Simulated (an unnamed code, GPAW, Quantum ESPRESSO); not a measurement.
# Photoemission of the MXene Zr3N2 with Br ends, part 4 of 7

Wanted: the XPS lines and the band structure of the MXene Zr3N2 with Br ends.

unnamed code, Quantum ESPRESSO 7.5 and GPAW 26.7.0; DFT, PBEsol, plane-wave PAW, default files, scalar-relativistic (the session's first sound run).

So far, work function, upper face (eV): 3.55 in steps 2, 3 and 5.

## (6) Projected DOS and spectra

Level of this step: DFT, PBEsol, plane waves, ultrasoft GBRV pseudopotentials, scalar-relativistic (Quantum ESPRESSO).

projwfc.x splits the states by atom and shell, which the spectra need, since each shell has its own cross section.

projwfc.in reads:

```
&projwfc
  prefix = 'pes'
  outdir = './tmp'
  filpdos = 'pes'
  ngauss = 0
  degauss = 0.01102
  DeltaE = 0.05
  Emin = -24.92
  Emax = 17.08
/
```

Launch:

```console
> OMP_NUM_THREADS=1 mpirun -n 8 projwfc.x -in projwfc.in > projwfc.out
```

The program printed:

```text
[banner, memory and clock lines left out]
Program PROJWFC v.7.5 starts

          URL

     ./tmp/pes.save/

     IMPORTANT: XC functional enforced from input :
     Exchange-correlation= PBESOL
                           (   1   4  10   8   0   0   0)
     Any further DFT definition will be discarded
     Please, verify this is what you really want

     negative rho (up, down):  1.807E-01 0.000E+00

     Gaussian broadening (read from input): ngauss,degauss=   0    0.011020

     Calling projwave ....
     one sub-group per band group will be used

     linear algebra parallelized on   4 procs

  Problem Sizes
  natomwfc =           55
  nx       =           28
  nbnd     =           38
  nkstot   =           19
  npwx     =          857
  nkb      =          106

     Atomic states used for projection
     (read from pseudopotential files):

     state #   1: atom   1 (Br ), wfc  1 (l=0 m= 1)
     state #   2: atom   1 (Br ), wfc  2 (l=1 m= 1)
     state #   3: atom   1 (Br ), wfc  2 (l=1 m= 2)
     state #   4: atom   1 (Br ), wfc  2 (l=1 m= 3)
     state #   5: atom   2 (Zr ), wfc  1 (l=0 m= 1)
     state #   6: atom   2 (Zr ), wfc  2 (l=1 m= 1)
     state #   7: atom   2 (Zr ), wfc  2 (l=1 m= 2)
     state #   8: atom   2 (Zr ), wfc  2 (l=1 m= 3)
     state #   9: atom   2 (Zr ), wfc  3 (l=2 m= 1)
     state #  10: atom   2 (Zr ), wfc  3 (l=2 m= 2)
     state #  11: atom   2 (Zr ), wfc  3 (l=2 m= 3)
     state #  12: atom   2 (Zr ), wfc  3 (l=2 m= 4)
     state #  13: atom   2 (Zr ), wfc  3 (l=2 m= 5)
     state #  14: atom   2 (Zr ), wfc  4 (l=0 m= 1)
     state #  15: atom   2 (Zr ), wfc  5 (l=1 m= 1)
     state #  16: atom   2 (Zr ), wfc  5 (l=1 m= 2)
     state #  17: atom   2 (Zr ), wfc  5 (l=1 m= 3)
     state #  18: atom   3 (N  ), wfc  1 (l=0 m= 1)
     state #  19: atom   3 (N  ), wfc  2 (l=1 m= 1)
     state #  20: atom   3 (N  ), wfc  2 (l=1 m= 2)
     state #  21: atom   3 (N  ), wfc  2 (l=1 m= 3)
     state #  22: atom   4 (Zr ), wfc  1 (l=0 m= 1)
     state #  23: atom   4 (Zr ), wfc  2 (l=1 m= 1)
     state #  24: atom   4 (Zr ), wfc  2 (l=1 m= 2)
[...]
state #  35: atom   5 (N  ), wfc  1 (l=0 m= 1)
     state #  36: atom   5 (N  ), wfc  2 (l=1 m= 1)
     state #  37: atom   5 (N  ), wfc  2 (l=1 m= 2)
     state #  38: atom   5 (N  ), wfc  2 (l=1 m= 3)
[...]
state #  44: atom   6 (Zr ), wfc  3 (l=2 m= 2)
     state #  45: atom   6 (Zr ), wfc  3 (l=2 m= 3)
     state #  46: atom   6 (Zr ), wfc  3 (l=2 m= 4)
     state #  47: atom   6 (Zr ), wfc  3 (l=2 m= 5)
     state #  48: atom   6 (Zr ), wfc  4 (l=0 m= 1)
     state #  49: atom   6 (Zr ), wfc  5 (l=1 m= 1)
     state #  50: atom   6 (Zr ), wfc  5 (l=1 m= 2)
     state #  51: atom   6 (Zr ), wfc  5 (l=1 m= 3)
     state #  52: atom   7 (Br ), wfc  1 (l=0 m= 1)
     state #  53: atom   7 (Br ), wfc  2 (l=1 m= 1)
     state #  54: atom   7 (Br ), wfc  2 (l=1 m= 2)
     state #  55: atom   7 (Br ), wfc  2 (l=1 m= 3)

 k =   0.0000000000  0.0000000000  0.0000000000
==== e(   1) =   -44.53306 eV ====
     psi = 0.432*[#   5]+0.432*[#  39]+0.060*[#  22]+0.036*[#  31]+0.010*[#  14]
          +0.010*[#  48]+0.002*[#  15]+0.002*[#  49]+0.002*[#  26]+0.002*[#   2]
          +0.002*[#  53]+0.002*[#  19]+0.002*[#  36]+0.001*[#   9]+0.001*[#  43]

    |psi|^2 = 1.000
==== e(   2) =   -44.51054 eV ====
     psi = 0.420*[#   5]+0.420*[#  39]+0.144*[#  32]+0.003*[#  19]+0.003*[#  36]
          +0.002*[#   9]+0.002*[#  15]+0.002*[#  43]+0.002*[#  49]+0.001*[#   2]
          +0.001*[#  53]
    |psi|^2 = 1.000
==== e(   3) =   -44.20104 eV ====
     psi = 0.792*[#  22]+0.044*[#  15]+0.044*[#  49]+0.032*[#   5]+0.032*[#  39]
          +0.013*[#  14]+0.013*[#  48]+0.006*[#  26]+0.005*[#  19]+0.005*[#  36]
          +0.003*[#   9]+0.003*[#  43]+0.003*[#  31]
    |psi|^2 = 1.000
==== e(   4) =   -23.21232 eV ====
     psi = 0.337*[#  23]+0.295*[#   6]+0.295*[#  40]+0.021*[#  32]+0.010*[#  15]
          +0.010*[#  18]+0.010*[#  35]+0.010*[#  49]+0.002*[#   2]+0.002*[#  53]
          +0.001*[#   1]+0.001*[#  14]+0.001*[#  48]+0.001*[#  52]
    |psi|^2 = 1.000
==== e(   5) =   -22.84407 eV ====
     psi = 0.470*[#   6]+0.470*[#  40]+0.018*[#  31]+0.010*[#  15]+0.010*[#  49]
          +0.004*[#  18]+0.004*[#  35]+0.003*[#   2]+0.003*[#  53]+0.002*[#   1]
          +0.002*[#  52]+0.001*[#  22]
    |psi|^2 = 1.000
==== e(   6) =   -22.39718 eV ====
     psi = 0.229*[#   7]+0.229*[#   8]+0.229*[#  41]+0.229*[#  42]+0.027*[#  24]
          +0.027*[#  25]+0.006*[#  16]+0.006*[#  17]+0.006*[#  50]+0.006*[#  51]

    |psi|^2 = 1.000
==== e(   7) =   -22.39718 eV ====
     psi = 0.229*[#   7]+0.229*[#   8]+0.229*[#  41]+0.229*[#  42]+0.027*[#  24]
          +0.027*[#  25]+0.006*[#  16]+0.006*[#  17]+0.006*[#  50]+0.006*[#  51]

    |psi|^2 = 1.000
==== e(   8) =   -22.38081 eV ====
     psi = 0.241*[#   7]+0.241*[#   8]+0.241*[#  41]+0.241*[#  42]+0.007*[#  16]
          +0.007*[#  17]+0.007*[#  50]+0.007*[#  51]+0.001*[#  20]+0.001*[#  21]
          +0.001*[#  37]+0.001*[#  38]
    |psi|^2 = 1.000
==== e(   9) =   -22.38081 eV ====
     psi = 0.241*[#   7]+0.241*[#   8]+0.241*[#  41]+0.241*[#  42]+0.007*[#  16]
          +0.007*[#  17]+0.007*[#  50]+0.007*[#  51]+0.001*[#  20]+0.001*[#  21]
          +0.001*[#  37]+0.001*[#  38]
    |psi|^2 = 1.000
==== e(  10) =   -22.15588 eV ====
     psi = 0.595*[#  23]+0.181*[#   6]+0.181*[#  40]+0.015*[#  14]+0.015*[#  48]
          +0.002*[#  19]+0.002*[#  36]+0.002*[#   1]+0.002*[#  52]+0.002*[#  15]
          +0.002*[#  49]
    |psi|^2 = 1.000
==== e(  11) =   -22.07003 eV ====
     psi = 0.454*[#  24]+0.454*[#  25]+0.015*[#  33]+0.015*[#  34]+0.012*[#   7]
          +0.012*[#   8]+0.012*[#  41]+0.012*[#  42]+0.002*[#  20]+0.002*[#  21]
          +0.002*[#  37]+0.002*[#  38]+0.001*[#  16]+0.001*[#  17]+0.001*[#  50]
          +0.001*[#  51]
    |psi|^2 = 1.000
==== e(  12) =   -22.07003 eV ====
     psi = 0.454*[#  24]+0.454*[#  25]+0.015*[#  33]+0.015*[#  34]+0.012*[#   7]
          +0.012*[#   8]+0.012*[#  41]+0.012*[#  42]+0.002*[#  20]+0.002*[#  21]
          +0.002*[#  37]+0.002*[#  38]+0.001*[#  16]+0.001*[#  17]+0.001*[#  50]
          +0.001*[#  51]
    |psi|^2 = 1.000
==== e(  13) =   -12.46193 eV ====
     psi = 0.323*[#   1]+0.323*[#  52]+0.082*[#  14]+0.082*[#  48]+0.061*[#  15]
          +0.061*[#  49]+0.027*[#  31]+0.011*[#  18]+0.011*[#  35]+0.004*[#   5]
[...]
|psi|^2 = 1.000
==== e(  14) =   -12.43329 eV ====
     psi = 0.321*[#   1]+0.321*[#  52]+0.100*[#  15]+0.100*[#  49]+0.050*[#  14]
[...]
|psi|^2 = 1.000
==== e(  15) =   -10.53551 eV ====
     psi = 0.259*[#  18]+0.259*[#  35]+0.128*[#  31]+0.076*[#  15]+0.076*[#  49]
[...]
+0.001*[#  16]+0.001*[#  17]+0.001*[#  50]+0.001*[#  51]
[...]
+0.001*[#  16]+0.001*[#  17]+0.001*[#  50]+0.001*[#  51]
[...]
+0.002*[#  34]+0.002*[#  44]+0.002*[#  45]
[...]
+0.002*[#  34]+0.002*[#  44]+0.002*[#  45]
[...]
+0.064*[#  46]+0.064*[#  47]
[...]
+0.064*[#  46]+0.064*[#  47]
[...]
+0.002*[#   2]+0.002*[#  53]+0.001*[#  22]
[...]
+0.006*[#   1]+0.006*[#  52]+0.005*[#  14]+0.005*[#  48]
[...]
+0.007*[#  37]+0.007*[#  38]+0.005*[#  33]+0.005*[#  34]
[...]
+0.007*[#  37]+0.007*[#  38]+0.005*[#  33]+0.005*[#  34]
[...]
+0.004*[#   5]+0.004*[#  39]
[...]
+0.023*[#  55]
[...]
+0.023*[#  55]
[...]
+0.015*[#  53]+0.002*[#   5]+0.002*[#  39]
[...]
k =   0.0000000000  0.0962250448  0.0000000000
[...]
+0.002*[#   2]+0.002*[#  19]+0.002*[#  36]+0.002*[#  53]
[...]
+0.001*[#  14]+0.001*[#  48]+0.001*[#  52]
[...]
+0.003*[#  53]+0.002*[#   1]+0.002*[#  52]+0.001*[#  22]
[...]
+0.001*[#  20]+0.001*[#  21]+0.001*[#  37]+0.001*[#  38]
[...]
+0.001*[#  37]+0.001*[#  38]
[...]
+0.001*[#   1]+0.001*[#  52]
[...]
+0.002*[#  37]+0.002*[#  38]+0.001*[#  23]
[...]
+0.001*[#  51]
[...]
+0.002*[#  34]
[...]
+0.003*[#  18]+0.003*[#  35]+0.002*[#   9]+0.002*[#  43]
[...]
+0.001*[#  11]+0.001*[#  44]+0.001*[#  45]
[...]
+0.001*[#  46]+0.001*[#  47]
[...]
+0.001*[#   6]+0.001*[#  40]
[...]
+0.002*[#   1]+0.002*[#  52]
[...]
+0.001*[#  24]+0.001*[#  25]+0.001*[#  29]+0.001*[#  30]
[...]
+0.001*[#  25]+0.001*[#  15]+0.001*[#  49]
[...]
+0.001*[#  50]+0.001*[#  51]
[...]
+0.001*[#  29]+0.001*[#  30]
[...]
+0.002*[#  16]+0.002*[#  17]+0.002*[#  50]+0.002*[#  51]
[...]
+0.002*[#  34]
[...]
+0.007*[#  55]+0.001*[#  15]+0.001*[#  49]
[...]
+0.001*[#   2]+0.001*[#  53]+0.001*[#  22]
[...]
+0.001*[#  37]+0.001*[#  38]+0.001*[#  14]
[...]
+0.006*[#  38]+0.005*[#  33]+0.005*[#  34]
[...]
+0.019*[#  55]
[...]
+0.002*[#  55]+0.002*[#  15]+0.002*[#  49]+0.001*[#  31]
[...]
k =   0.0000000000  0.1924500897  0.0000000000
[...]
+0.001*[#  49]+0.001*[#  53]
[...]
+0.002*[#  48]
[...]
+0.001*[#  21]+0.001*[#  37]+0.001*[#  38]
[...]
+0.003*[#  49]+0.002*[#  19]+0.002*[#  36]
[...]
+0.002*[#  51]
[...]
+0.002*[#  45]+0.002*[#  18]+0.002*[#  35]
[...]
+0.002*[#  43]
[...]
+0.002*[#  42]
[...]
+0.001*[#  51]
[...]
k =   0.0000000000  0.2886751345  0.0000000000
[...]
k =   0.0000000000  0.3849001794  0.0000000000
[...]
+0.001*[#  39]
[...]
+0.010*[#  55]+0.001*[#  33]+0.001*[#  34]
[...]
k =   0.0000000000  0.4811252242  0.0000000000
[...]
+0.002*[#  47]
[...]
+0.002*[#  47]
[...]
+0.002*[#  27]+0.002*[#  28]+0.002*[#  48]
[...]
+0.003*[#  37]+0.003*[#  38]+0.001*[#  27]+0.001*[#  28]
[...]
+0.001*[#  48]
[...]
+0.001*[#  11]+0.001*[#  44]+0.001*[#  45]
[...]
==== e(  12) =   -22.13959 
[... cut ...]
44]+0.016*[#  45]
[...]
+0.001*[#  30]
[...]
+0.001*[#  25]+0.001*[#  43]
[...]
+0.002*[#  25]+0.002*[#  49]
[...]
+0.001*[#   6]+0.001*[#  40]+0.001*[#  18]+0.001*[#  35]
[...]
+0.001*[#   1]+0.001*[#  23]+0.001*[#  52]
[...]
+0.002*[#   1]+0.002*[#  52]+0.002*[#  14]+0.002*[#  48]
[...]
+0.001*[#  42]
[...]
+0.003*[#  19]+0.003*[#  36]+0.003*[#  15]+0.003*[#  49]
[...]
+0.001*[#   1]+0.001*[#  52]
[...]
+0.001*[#  51]+0.001*[#  15]+0.001*[#  49]
[...]
+0.001*[#  49]
[...]
+0.002*[#  32]+0.001*[#  33]+0.001*[#  34]
[...]
+0.001*[#  46]+0.001*[#  47]
[...]
+0.002*[#  18]+0.002*[#  35]
[...]
k =   0.1666666667  0.5773502691  0.0000000000
[...]
+0.001*[#  46]+0.001*[#  47]+0.001*[#  50]+0.001*[#  51]
[...]
+0.001*[#  15]+0.001*[#  49]
[...]
+0.001*[#  13]+0.001*[#  46]+0.001*[#  47]
[...]
+0.001*[#  12]+0.001*[#  13]+0.001*[#  46]+0.001*[#  47]
[...]
==== e(   6) =   -22.95684 eV ====
     psi = 0.213*[#   6]+0.213*[#  40]+0.130*[#  24]+0.130*[#  25]+0.110*[#  23]
[...]
+0.003*[#  19]+0.003*[#  36]+0.001*[#  29]+0.001*[#  30]
    |psi|^2 = 1.000
==== e(   7) =   -22.73893 eV ====
     psi = 0.314*[#   6]+0.314*[#  40]+0.070*[#  24]+0.070*[#  25]+0.048*[#   7]
[...]
+0.001*[#  54]+0.001*[#  55]
    |psi|^2 = 1.000
==== e(   8) =   -22.64776 eV ====
     psi = 0.167*[#   7]+0.167*[#   8]+0.167*[#  41]+0.167*[#  42]+0.134*[#   6]
[...]
+0.001*[#  13]+0.001*[#  46]+0.001*[#  47]
    |psi|^2 = 1.000
==== e(   9) =   -22.64269 eV ====
     psi = 0.207*[#   7]+0.207*[#   8]+0.207*[#  41]+0.207*[#  42]+0.049*[#   6]
[...]
+0.001*[#  18]+0.001*[#  35]
    |psi|^2 = 1.000
==== e(  10) =   -22.36316 eV ====
     psi = 0.242*[#  24]+0.242*[#  25]+0.151*[#   6]+0.151*[#  40]+0.075*[#  23]
[...]
+0.007*[#  36]+0.005*[#  15]+0.005*[#  49]+0.002*[#  32]
    |psi|^2 = 1.000
==== e(  11) =   -22.21535 eV ====
     psi = 0.384*[#  24]+0.384*[#  25]+0.032*[#   7]+0.032*[#   8]+0.032*[#  41]
          +0.032*[#  42]+0.032*[#   6]+0.032*[#  40]+0.007*[#  33]+0.007*[#  34]
          +0.002*[#  19]+0.002*[#  36]+0.001*[#  15]+0.001*[#  29]+0.001*[#  30]
          +0.001*[#  49]
    |psi|^2 = 1.000
==== e(  12) =   -22.19010 eV ====
     psi = 0.649*[#  23]+0.050*[#   6]+0.050*[#  40]+0.045*[#   7]+0.045*[#   8]
          +0.045*[#  41]+0.045*[#  42]+0.017*[#  24]+0.017*[#  25]+0.016*[#  32]
          +0.002*[#  15]+0.002*[#  49]+0.001*[#  10]+0.001*[#  11]+0.001*[#  16]
          +0.001*[#  17]+0.001*[#  44]+0.001*[#  45]+0.001*[#  50]+0.001*[#  51]

    |psi|^2 = 1.000
==== e(  13) =   -11.49022 eV ====
     psi = 0.431*[#   1]+0.431*[#  52]+0.013*[#  10]+0.013*[#  11]+0.013*[#  44]
          +0.013*[#  45]+0.010*[#  16]+0.010*[#  17]+0.010*[#  50]+0.010*[#  51]
          +0.005*[#  18]+0.005*[#  35]+0.004*[#  12]+0.004*[#  13]+0.004*[#  46]
          +0.004*[#  47]+0.003*[#  15]+0.003*[#  49]+0.002*[#  14]+0.002*[#  48]

    |psi|^2 = 1.00
```

This step gave:

```yaml
share_of_occupied_states_in_no_projected_shell: 0.0029 of the occupied states in the window
dos_at_the_fermi_level: 2.188 states/eV/cell
```

Simulated valence spectra by photon energy, shown to 13 eV, since a deeper line would dwarf them at some energies; the 100 % can be that line's tail at the edge; this run's widths, added to any smearing of the DOS itself: Gaussian 0.2 eV, Lorentzian 0.05 eV plus 0.05 an eV of depth. The intensity by binding energy, zero at the Fermi level; values in % of the maximum within 13 eV:

```csv
binding energy (eV),21.2 eV,150 eV,250 eV,1486.7 eV,8047.8 eV
-1,0.545,0.613,0.711,0.893,1.14
0,16.4,12.6,17.5,15.3,8.21
1,16.8,12.4,17.8,16.8,9.39
2,13.8,10.4,14.7,14.3,8.89
3,20.9,20.7,23.3,27.4,28.6
4,46.5,48.6,50.7,59.0,65.7
5,86.3,86.7,87.0,87.9,89.4
6,55.7,57.9,60.7,67.4,76.0
7,33.6,35.6,37.8,43.6,52.1
8,4.39,4.93,5.24,6.21,7.86
9,1.37,1.91,2.01,2.60,3.84
10,0.732,1.40,1.47,2.03,3.39
11,0.465,1.38,1.43,2.03,3.68
12,-,1.72,1.75,2.40,4.58
```

Maxima picked by a test of local sharpness, so broad peaks and shoulders can be missing; peaks within 0.45 eV of a curve's cut are left out. Valence peaks, by row:

```csv
photon energy (eV),binding energy (eV),height (% of the maximum within 13 eV),main shell,its share (%)
21.2,4.751,100,Br 4p,45.13
21.2,1.701,14.9,Zr 4d,80.82
21.2,0.7012,19.36,Zr 4d,84.49
21.2,0.2012,32.31,Zr 4d,82.86
150,27.7,65.78,Zr 4p,96.92
150,16.75,56.85,Br 4s,93.24
150,15,31.48,N 2s,73.86
150,4.751,100,Br 4p,49.72
150,1.701,10.96,Zr 4d,69.19
150,0.2012,24.93,Zr 4d,73.33
250,27.7,102.6,Zr 4p,98.03
250,16.75,47.88,Br 4s,90.04
250,15,31.8,N 2s,70.14
250,5.501,74.53,Br 4p,57.43
250,4.751,100,Br 4p,51.85
250,1.701,15.79,Zr 4d,80.1
250,0.7012,20.55,Zr 4d,84.17
250,0.2012,34.28,Zr 4d,84.56
1487,27.65,318.5,Zr 4p,99.36
1487,16.75,64.3,Br 4s,91.17
1487,15,29.88,N 2s,59.33
1487,5.551,79.68,Br 4p,70.81
1487,4.751,100,Br 4p,68.11
1487,1.951,14.4,Zr 4d,70.63
1487,1.701,15.19,Zr 4d,74.98
1487,0.7012,19.04,Zr 4d,80.15
1487,0.2012,28.77,Zr 4d,82.58
8048,27.65,582,Zr 4p,99.48
8048,16.75,199.7,Br 4s,96.37
8048,6.351,75.71,Br 4p,75.01
8048,5.601,85.65,Br 4p,78.57
8048,4.751,100,Br 4p,81.21
8048,2.001,8.926,Br 4p,49.29
8048,0.7512,10.21,Zr 4d,50.27
8048,0.2012,14.63,Zr 4d,53.94
```

Spectra as before, but with a recipe of its own (widths, and in some runs the light), which changes peak heights and what is resolved: Gaussian 0.2 eV, Lorentzian 0.05 eV plus 0.05 times the binding energy, linear light, analyser at 54.7°, emission 75° from the normal, Fermi edge at 77 K; some photon energies differ too.

(Continued in part 5 of 7.)

[Logs are printed without paths, hosts, clocks, repeated set-up lines and the standing remarks that a program may print on its own settings, such as how far it seeks lower states.]

[Hosts, paths, dates, database ids (printed as entryN), source tags and the programs' standing remarks are cut or masked in the printed files.]

[Maps of the electrostatic potential energy from the unnamed code leave out the sawtooth potential of an applied field or a dipole correction, so their vacuum need not be flat; work functions include it.]
